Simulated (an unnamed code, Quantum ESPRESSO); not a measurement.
# Charging Zn(0001), 4 layers, one monolayer of F on fcc sites, part 5 of 6

Aim: potential against charge for Zn(0001), 4 layers, one monolayer of F on fcc sites facing a metal electrode, and the capacitance that follows.

Quantum ESPRESSO 7.5; plane-wave DFT, PBE, GBRV ultrasoft pseudopotentials; geometry by the unnamed code with PAW datasets.

So far. Step 10 (Self-consistent run: constant Fermi level -5.5 eV): Gauss's law asks for a slope of 180.95 q/A = -0.246 eV/Å in the gap; the run gives -0.246. Step 11 (SCF with pw.x: constant Fermi level -4.0 eV): Gauss's law asks for a slope of 180.95 q/A = -0.471 eV/Å in the gap; the run gives -0.472.

## (12) Self-consistent run: between two electrodes with a field of 0.004 Ry/bohr

bc2 puts electrodes at both ends of the cell; esm_efield times the cell length sets the bias between them, and the slab stays neutral.

bc2.in reads:

```
&control
  prefix = 'bc2'
  outdir = './out'
  pseudo_dir = './pseudo'
  calculation = 'scf'
  tprnfor = .true.
/
&system
  ibrav = 0
  nat = 5
  ntyp = 2
  ecutwfc = 40
  ecutrho = 200
  occupations = 'smearing'
  smearing = 'mv'
  degauss = 0.02
  assume_isolated = 'esm'
  esm_bc = 'bc2'
  esm_efield = 0.004
/
&electrons
  conv_thr = 1e-07
  mixing_beta = 0.4
  electron_maxstep = 120
  mixing_mode = 'local-TF'
/
ATOMIC_SPECIES
  Zn  65.3800  zn_pbe_v1.uspp.F.UPF
  F   18.9984  f_pbe_v1.4.uspp.F.UPF
CELL_PARAMETERS angstrom
  2.66000000001928 0.00000000000000 0.00000000000000
  1.33000000000964 2.30362757408330 0.00000000000000
  0.00000000000000 0.00000000000000 25.40544000000000
ATOMIC_POSITIONS crystal
  Zn  0.666666666667 0.666666666667 -0.167096509767
  Zn  -0.000000000000 -0.000000000000 -0.069933067567
  Zn  0.666666666667 0.666666666667 0.026120118980
  Zn  -0.000000000000 -0.000000000000 0.115090702238
  F   0.333333333333 0.333333333333 0.167096509767
K_POINTS automatic
  12 12 1 0 0 0
```

Started as:

```
> OMP_NUM_THREADS=1 mpirun -n 4 pw.x -nk 4 -in bc2.in > bc2.out
```

Output:

```text
[banner, memory and clock lines left out]
Program PWSCF v.7.5 starts
[citation notice left out]

[...]
Message from routine setup:
[...]
bravais-lattice index     =            0
     lattice parameter (alat)  =       5.0267  a.u.
     unit-cell volume          =    1050.5512 (a.u.)^3
     number of atoms/cell      =            5
     number of atomic types    =            2
     number of electrons       =        87.00
     number of Kohn-Sham states=           53
     kinetic-energy cutoff     =      40.0000  Ry
     charge density cutoff     =     200.0000  Ry
     scf convergence threshold =      1.0E-07
     mixing beta               =       0.4000
     number of iterations used =            8  local-TF  mixing
     Exchange-correlation=  SLA  PW   PBX  PBC
                           (   1   4   3   4   0   0   0)

     Effective Screening Medium Method
     Boundary Conditions: Metal-Slab-Metal
     total charge in unit cell        =   0.0000
     field strength                   =   0.0040 Ry/a.u.
     grid points for fit at edges     =        4

[...]
PseudoPot. # 1 for Zn read from file:
     ./pseudo/zn_pbe_v1.uspp.F.UPF
     Pseudo is Ultrasoft, Zval = 20.0
     Generated by new atomic code, or converted to UPF format
     Using radial grid of  943 points,  6 beta functions with:
                l(1) =   0
                l(2) =   0
                l(3) =   1
                l(4) =   1
                l(5) =   2
                l(6) =   2
     Q(r) pseudized with  8 coefficients,  rinner =    1.100   1.100   1.100
                                                       1.100   1.100

     PseudoPot. # 2 for F  read from file:
     ./pseudo/f_pbe_v1.4.uspp.F.UPF
     Pseudo is Ultrasoft, Zval =  7.0
     Generated by new atomic code, or converted to UPF format
     Using radial grid of  799 points,  4 beta functions with:
                l(1) =   0
                l(2) =   0
                l(3) =   1
                l(4) =   1
     Q(r) pseudized with  8 coefficients,  rinner =    0.950   0.950   0.950

     atomic species   valence    mass     pseudopotential
     Zn               20.00    65.38000     Zn( 1.00)
     F                 7.00    18.99840     F ( 1.00)

      6 Sym. Ops. (no inversion) found

[...]
number of k points=    19  Marzari-Vanderbilt smearing, width (Ry)=  0.0200
[...]
Dense  grid:    50245 G-vectors     FFT dimensions: (  24,  24, 225)

     Smooth grid:    35887 G-vectors     FFT dimensions: (  24,  24, 200)

     Initial potential from superposition of free atoms

     starting charge      86.9994, renormalised to      87.0000

     negative rho (up, down):  7.097E-04 0.000E+00
     Starting wfcs are   56 randomized atomic wfcs

     Self-consistent Calculation

     iteration #  1     ecut=    40.00 Ry     beta= 0.40
     Davidson diagonalization with overlap
     c_bands:  2 eigenvalues not converged
     c_bands:  1 eigenvalues not converged
     ethr =  1.00E-02,  avg # of iterations = 11.2

     Threshold (ethr) on eigenvalues was too large:
     Diagonalizing with lowered threshold

     Davidson diagonalization with overlap
     c_bands:  5 eigenvalues not converged
     c_bands:  1 eigenvalues not converged
     ethr =  7.14E-04,  avg # of iterations =  7.1

     negative rho (up, down):  6.365E-04 0.000E+00

     total energy              =   -1894.83469301 Ry
     estimated scf accuracy    <       0.61186362 Ry

     iteration #  2     ecut=    40.00 Ry     beta= 0.40
[...]
negative rho (up, down):  4.262E-03 0.000E+00

[...]
total energy              =   -1894.78001858 Ry
     estimated scf accuracy    <       0.33532765 Ry

     iteration #  3     ecut=    40.00 Ry     beta= 0.40
[...]
c_bands:  4 eigenvalues not converged
[...]
negative rho (up, down):  9.756E-03 0.000E+00

[...]
total energy              =   -1894.81522756 Ry
     estimated scf accuracy    <       0.09419221 Ry

     iteration #  4     ecut=    40.00 Ry     beta= 0.40
[...]
c_bands:  2 eigenvalues not converged
     c_bands:  2 eigenvalues not converged
[...]
negative rho (up, down):  1.806E-02 0.000E+00

[...]
total energy              =   -1894.82238594 Ry
     estimated scf accuracy    <       0.13183963 Ry

     iteration #  5     ecut=    40.00 Ry     beta= 0.40
[...]
negative rho (up, down):  1.656E-02 0.000E+00

[...]
total energy              =   -1894.83150456 Ry
     estimated scf accuracy    <       0.01721902 Ry

     iteration #  6     ecut=    40.00 Ry     beta= 0.40
[...]
negative rho (up, down):  1.642E-02 0.000E+00

[...]
total energy              =   -1894.83319002 Ry
     estimated scf accuracy    <       0.00882934 Ry

[...]
iteration # 17     ecut=    40.00 Ry     beta= 0.40
[...]
negative rho (up, down):  6.641E-04 0.000E+00

[...]
total energy              =   -1894.83433644 Ry
     estimated scf accuracy    <       0.00000087 Ry

     iteration # 18     ecut=    40.00 Ry     beta= 0.40
[...]
negative rho (up, down):  6.319E-04 0.000E+00

[...]
total energy              =   -1894.83431784 Ry
     estimated scf accuracy    <       0.00000032 Ry

     iteration # 19     ecut=    40.00 Ry     beta= 0.40
[...]
negative rho (up, down):  6.239E-04 0.000E+00

[...]
total energy              =   -1894.83430552 Ry
     estimated scf accuracy    <       0.00000021 Ry

     iteration # 20     ecut=    40.00 Ry     beta= 0.40
[...]
negative rho (up, down):  6.218E-04 0.000E+00

[...]
End of self-consistent calculation

          k = 0.0000 0.0000 0.0000 (  4417 PWs)   bands (ev):

  -130.8035-130.7568-130.4813-130.3234 -84.9474 -84.9422 -84.9422 -84.9056
   -84.8933 -84.8933 -84.6463 -84.6108 -84.6108 -84.5215 -84.5215 -84.4290
   -28.3843 -14.4963 -13.6152 -12.9521 -12.6731 -11.9844 -11.8657 -11.8657
   -11.8048 -11.8048 -11.7745 -11.7745 -11.6929 -11.5127 -11.5127 -11.3936
   -11.3936 -11.2783 -11.2783 -11.0537 -11.0537 -11.0328 -11.0328 -10.6928
    -9.3146  -7.4311  -7.3613  -7.3613  -4.2681  -1.3338   0.5317   0.8510
     1.6650   2.6206   3.0160   4.5796   5.3628

          k = 0.0000 0.0962 0.0000 (  4421 PWs)   bands (ev):

  -130.8033-130.7566-130.4811-130.3232 -84.9472 -84.9442 -84.9427 -84.9054
   -84.8953 -84.8939 -84.6461 -84.6127 -84.6113 -84.5236 -84.5221 -84.4288
   -28.3383 -14.3009 -13.4392 -12.8355 -12.5627 -11.9923 -11.8925 -11.8330
   -11.8190 -11.8124 -11.7597 -11.7295 -11.7239 -11.5395 -11.4730 -11.4467
   -11.4029 -11.3547 -11.2830 -11.1022 -11.0636 -11.0587 -11.0388 -10.5181
    -9.2061  -7.6001  -7.3907  -7.1968  -4.0664  -1.1095   0.7435   1.0525
     1.8689   2.8155   3.2255   4.7687   5.5621

[...]
the Fermi energy is    -3.9678 ev

!    total energy              =   -1894.83432070 Ry
     estimated scf accuracy    <          8.9E-09 Ry
     smearing contrib. (-TS)   =      -0.00066199 Ry
     internal energy E=F+TS    =   -1894.83365871 Ry

     The total energy is F=E-TS. E is the sum of the following terms:
     one-electron contribution =  -78218.75991890 Ry
     hartree contribution      =   39089.48948097 Ry
     xc contribution           =    -178.19579356 Ry
     ewald contribution        =   37412.63257278 Ry

     convergence has been achieved in  20 iterations

     Forces acting on atoms (cartesian axes, Ry/au):

     atom    1 type  1   force =     0.00000000    0.00000000   -0.00250794
     atom    2 type  1   force =     0.00000000    0.00000000    0.00201413
     atom    3 type  1   force =     0.00000000    0.00000000    0.00025055
     atom    4 type  1   force =     0.00000000    0.00000000   -0.00715031
     atom    5 type  2   force =     0.00000000    0.00000000    0.00704325

     Total force =     0.010542     Total SCF correction =     0.000497

[...]
```

This step gave:

| Quantity | Value |
| --- | --- |
| Fermi energy | -3.968 eV |
| slope of the potential below | -0.3858 eV/Å |
| vacuum line at the lower end of the cell, over the Fermi level | 6.581 eV |
| slope of the potential above | -0.3858 eV/Å |
| vacuum line at the upper end of the cell, over the Fermi level | 3.968 eV |

Electrostatic potential energy of an electron; zero at the Fermi level. The potential energy, planar mean by z:

| z (Å) | potential energy, planar mean (eV) |
| --- | --- |
| -12.5 | 6.50 |
| -12.0 | 6.31 |
| -11.5 | 6.12 |
| -11.0 | 5.92 |
| -10.5 | 5.73 |
| -10.0 | 5.54 |
| -9.5 | 5.35 |
| -9.0 | 5.15 |
| -8.5 | 4.96 |
| -8.0 | 4.76 |
| -7.5 | 4.57 |
| -7.0 | 4.35 |
| -6.5 | 4.08 |
| -6.0 | 3.58 |
| -5.5 | 2.19 |
| -5.0 | -2.72 |
| -4.5 | -13.3 |
| -4.0 | -13.5 |
| -3.5 | -3.24 |
| -3.0 | 0.439 |
| -2.5 | -3.65 |
| -2.0 | -14.0 |
| -1.5 | -13.3 |
| -1.0 | -2.84 |
| -0.5 | 0.256 |
| 0.0 | -5.00 |
| 0.5 | -14.8 |
| 1.0 | -12.4 |
| 1.5 | -2.14 |
| 2.0 | -1.25 |
| 2.5 | -10.8 |
| 3.0 | -15.7 |
| 3.5 | -7.58 |
| 4.0 | -6.56 |
| 4.5 | -3.25 |
| 5.0 | 5.53 |
| 5.5 | 6.56 |
| 6.0 | 6.52 |
| 6.5 | 6.36 |
| 7.0 | 6.17 |
| 7.5 | 5.98 |
| 8.0 | 5.78 |
| 8.5 | 5.59 |
| 9.0 | 5.40 |
| 9.5 | 5.20 |
| 10.0 | 5.01 |
| 10.5 | 4.82 |
| 11.0 | 4.62 |
| 11.5 | 4.43 |
| 12.0 | 4.24 |
| 12.5 | 4.05 |

The set field of 0.103 V/Å over 25.4 Å is a bias of 2.61 V; the two ends of the cell differ by 2.61 eV. The slope in the vacuum is 0.386 eV/Å in size, more than the set field: the sheet's own dipole step, 3.23 eV at zero charge, adds to what the vacuum must drop, and the slab carries little of it.

## (13) SCF with pw.x, with K_POINTS = [16, 16, 1]

How much does a setting matter? One run is repeated with a change.

q3.w0.in reads:

```
&control
  prefix = 'q3.w0'
  outdir = './out'
  pseudo_dir = './pseudo'
  calculation = 'scf'
  tprnfor = .true.
/
&system
  ibrav = 0
  nat = 5
  ntyp = 2
  ecutwfc = 40
  ecutrho = 200
  occupations = 'smearing'
  smearing = 'mv'
  degauss = 0.02
  assume_isolated = 'esm'
  esm_bc = 'bc3'
  tot_charge = 0.0092
/
&electrons
  conv_thr = 1e-08
  mixing_beta = 0.4
  electron_maxstep = 120
  mixing_mode = 'local-TF'
/
ATOMIC_SPECIES
  Zn  65.3800  zn_pbe_v1.uspp.F.UPF
  F   18.9984  f_pbe_v1.4.uspp.F.UPF
CELL_PARAMETERS angstrom
  2.66000000001928 0.00000000000000 0.00000000000000
  1.33000000000964 2.30362757408330 0.00000000000000
  0.00000000000000 0.00000000000000 25.40544000000000
ATOMIC_POSITIONS crystal
  Zn  0.666666666667 0.666666666667 -0.106471698702
  Zn  -0.000000000000 -0.000000000000 -0.009308256502
  Zn  0.666666666667 0.666666666667 0.086744930044
  Zn  -0.000000000000 -0.000000000000 0.175715513302
  F   0.333333333333 0.333333333333 0.227721320831
K_POINTS automatic
  16 16 1 0 0 0
```

Started as:

```
> OMP_NUM_THREADS=1 mpirun -n 4 pw.x -nk 4 -in q3.w0.in > q3.w0.out
```

Output:

```text
[banner, memory and clock lines left out]
Program PWSCF v.7.5 starts
[citation notice left out]

[...]
Message from routine setup:
[...]
bravais-lattice index     =            0
     lattice parameter (alat)  =       5.0267  a.u.
     unit-cell volume          =    1050.5512 (a.u.)^3
     number of atoms/cell      =            5
     number of atomic types    =            2
     number of electrons       =        86.99
     number of Kohn-Sham states=           52
     kinetic-energy cutoff     =      40.0000  Ry
     charge density cutoff     =     200.0000  Ry
     scf convergence threshold =      1.0E-08
     mixing beta               =       0.4000
     number of iterations used =            8  local-TF  mixing
     Exchange-correlation=  SLA  PW   PBX  PBC
                           (   1   4   3   4   0   0   0)

     Effective Screening Medium Method
     Boundary Conditions: Vacuum-Slab-Metal
     total charge in unit cell        =   0.0092
     grid points for fit at edges     =        4

[...]
PseudoPot. # 1 for Zn read from file:
     ./pseudo/zn_pbe_v1.uspp.F.UPF
     Pseudo is Ultrasoft, Zval = 20.0
     Generated by new atomic code, or converted to UPF format
     Using radial grid of  943 points,  6 beta functions with:
                l(1) =   0
                l(2) =   0
                l(3) =   1
                l(4) =   1
                l(5) =   2
                l(6) =   2
     Q(r) pseudized with  8 coefficients,  rinner =    1.100   1.100   1.100
                                                       1.100   1.100

     PseudoPot. # 2 for F  read from file:
     ./pseudo/f_pbe_v1.4.uspp.F.UPF
     Pseudo is Ultrasoft, Zval =  7.0
     Generated by new atomic code, or converted to UPF format
     Using radial grid of  799 points,  4 beta functions with:
                l(1) =   0
                l(2) =   0
                l(3) =   1
                l(4) =   1
     Q(r) pseudized with  8 coefficients,  rinner =    0.950   0.950   0.950

     atomic species   valence    mass     pseudopotential
     Zn               20.00    65.38000     Zn( 1.00)
     F                 7.00    18.99840     F ( 1.00)

      6 Sym. Ops. (no inversion) found

[...]
number of k points=    30  Marzari-Vanderbilt smearing, width (Ry)=  0.0200
[...]
Dense  grid:    50245 G-vectors     FFT dimensions: (  24,  24, 225)

     Smooth grid:    35887 G-vectors     FFT dimensions: (  24,  24, 200)

     Initial potential from superposition of free atoms

     starting charge      86.9994, renormalised to      86.9908

     negative rho (up, down):  7.115E-04 0.000E+00
     Starting wfcs are   56 randomized atomic wfcs

     Self-consistent Calculation

     iteration #  1     ecut=    40.00 Ry     beta= 0.40
     Davidson diagonalization with overlap
     c_bands:  3 eigenvalues not converged
     c_bands:  2 eigenvalues not converged
     c_bands:  2 eigenvalues not converged
     ethr =  1.00E-02,  avg # of iterations =  9.7

     Threshold (ethr) on eigenvalues was too large:
     Diagonalizing with lowered threshold

     Davidson diagonalization with overlap
     c_bands:  1 eigenvalues not converged
     c_bands:  1 eigenvalues not converged
     c_bands:  1 eigenvalues not converged
     ethr =  4.75E-04,  avg # of iterations = 11.2

     negative rho (up, down):  7.295E-04 0.000E+00

     total energy              =   -1894.81644847 Ry
     estimated scf accuracy    <       0.38372299 Ry

     iteration #  2     ecut=    40.00 Ry     beta= 0.40
[...]
negative rho (up, down):  2.247E-03 0.000E+00

[...]
total energy              =   -1894.76442924 Ry
     estimated scf accuracy    <       0.16963463 Ry

     iteration #  3     ecut=    40.00 Ry     beta= 0.40
[...]
c_bands:  2 eigenvalues not converged
[...]
negative rho (up, down):  3.384E-03 0.000E+00

[...]
total energy              =   -1894.80131530 Ry
     estimated scf accuracy    <       0.03876680 Ry

     iteration #  4     ecut=    40.00 Ry     beta= 0.40
[...]
c_bands:  4 eigenvalues not converged
     c_bands:  2 eigenvalues not converged
[...]
negative rho (up, down):  6.824E-03 0.000E+00

[...]
total energy              =   -1894.79667660 Ry
     estimated scf accuracy    <       0.01853703 Ry

     iteration #  5     ecut=    40.00 Ry     beta= 0.40
[...]
c_bands:  2 eigenvalues not converged
     c_bands:  1 eigenvalues not converged
[...]
negative rho (up, down):  9.279E-03 0.000E+00

[...]
total energy              =   -1894.77656068 Ry
     estimated scf accuracy    <       0.02489492 Ry

     iteration #  6     ecut=    40.00 Ry     beta= 0.40
[...]
c_bands:  1 eigenvalues not converged
[...]
negative rho (up, down):  9.325E-03 0.000E+00

[...]
total energy              =   -1894.77345665 Ry
     estimated scf accuracy    <       0.00268152 Ry

[...]
iteration # 20     ecut=    40.00 Ry     beta= 0.40
[...]
negative rho (up, down):  6.444E-04 0.000E+00

[...]
total energy              =   -1894.82582200 Ry
     estimated scf accuracy    <       0.00000009 Ry

     iteration # 21     ecut=    40.00 Ry     beta= 0.40
[...]
c_bands:  1 eigenvalues not converged
[...]
negative rho (up, down):  6.243E-04 0.000E+00

[...]
total energy              =   -1894.82632755 Ry
     estimated scf accuracy    <       0.00000003 Ry

     iteration # 22     ecut=    40.00 Ry     beta= 0.40
[...]
negative rho (up, down):  6.146E-04 0.000E+00

[...]
total energy              =   -1894.82662194 Ry
     estimated scf accuracy    <       0.00000001 Ry

     iteration # 23     ecut=    40.00 Ry     beta= 0.40
[...]
negative rho (up, down):  6.157E-04 0.000E+00

[...]
End of self-consistent calculation

          k = 0.0000 0.0000 0.0000 (  4417 PWs)   bands (ev):

  -135.7636-135.6484-135.4729-135.2911 -89.9074 -89.9022 -89.9022 -89.8004
   -89.7836 -89.7836 -89.6351 -89.6038 -89.6038 -89.4888 -89.4888 -89.3946
   -33.1936 -19.4355 -18.5479 -17.8951 -17.6212 -16.9201 -16.8231 -16.8231
   -16.7402 -16.7402 -16.6870 -16.6870 -16.6560 -16.5010 -16.5010 -16.3402
   -16.3402 -16.1942 -16.1942 -16.0175 -16.0175 -16.0120 -16.0120 -15.6382
   -14.1841 -12.3757 -12.1786 -12.1786  -9.2311  -6.4140  -5.3179  -4.4238
    -3.1027  -1.8997  -1.3755   0.1030

          k = 0.0000 0.0722 0.0000 (  4421 PWs)   bands (ev):

  -135.7635-135.6483-135.4728-135.2910 -89.9073 -89.9033 -89.9025 -89.8003
   -89.7847 -89.7839 -89.6350 -89.6049 -89.6041 -89.4899 -89.4891 -89.3944
   -33.1675 -19.3253 -18.4471 -17.8281 -17.5584 -16.9248 -16.8377 -16.7965
   -16.7601 -16.7153 -16.7091 -16.6671 -16.6605 -16.5158 -16.4755 -16.3631
   -16.3477 -16.2560 -16.1982 -16.0564 -16.0223 -16.0210 -16.0169 -15.5219
   -14.1280 -12.3289 -12.2308 -12.1957  -9.1184  -6.2920  -5.2016  -4.3055
    -2.9814  -1.7770  -1.2737   0.2159

[...]
the Fermi energy is    -8.9772 ev

!    total energy              =   -1894.82665600 Ry
     estimated scf accuracy    <          5.8E-09 Ry
     smearing contrib. (-TS)   =       0.00002459 Ry
     internal energy E=F+TS    =   -1894.82668059 Ry

     The total energy is F=E-TS. E is the sum of the following terms:
     one-electron contribution = -160854.92706523 Ry
     hartree contribution      =   80391.77357748 Ry
     xc contribution           =    -178.18013248 Ry
     ewald contribution        =   78746.50693963 Ry

     convergence has been achieved in  23 iterations

     Forces acting on atoms (cartesian axes, Ry/au):

     atom    1 type  1   force =     0.00000000    0.00000000   -0.00138965
     atom    2 type  1   force =     0.00000000    0.00000000    0.00326182
     atom    3 type  1   force =    -0.00000000   -0.00000000   -0.00520909
     atom    4 type  1   force =     0.00000000    0.00000000    0.00370588
     atom    5 type  2   force =     0.00000000    0.00000000   -0.00099661

     Total force =     0.007378     Total SCF correction =     0.001130
     SCF correction compared to forces is large: reduce conv_thr to get better values

[...]
```

Beside the run it was changed from:

| quantity | this run | unchanged run | difference |
| --- | --- | --- | --- |
| vacuum line at the upper end of the cell, over the Fermi level (eV) | 8.977 | 8.955 | 0.022 |
| vacuum line at the lower end of the cell, over the Fermi level (eV) | 3.928 | 3.904 | 0.024 |
| SCF iterations | 23 | 17 |  |

This run starts from superposed atoms, the unchanged one from a saved density, so their iteration counts don't compare.

Levels move by up to 24 meV, a modest change.

[end of part 5 of 6]

[Logs are printed without paths, hosts, clocks, repeated set-up lines and the standing remarks that a program may print on its own settings, such as how far it seeks lower states.]

[Hosts, paths, dates, database ids (printed as entryN), source tags and the programs' standing remarks are cut or masked in the printed files.]

[Maps of the electrostatic potential energy from the unnamed code leave out the sawtooth potential of an applied field or a dipole correction, so their vacuum need not be flat; planar profiles and work functions include it.]
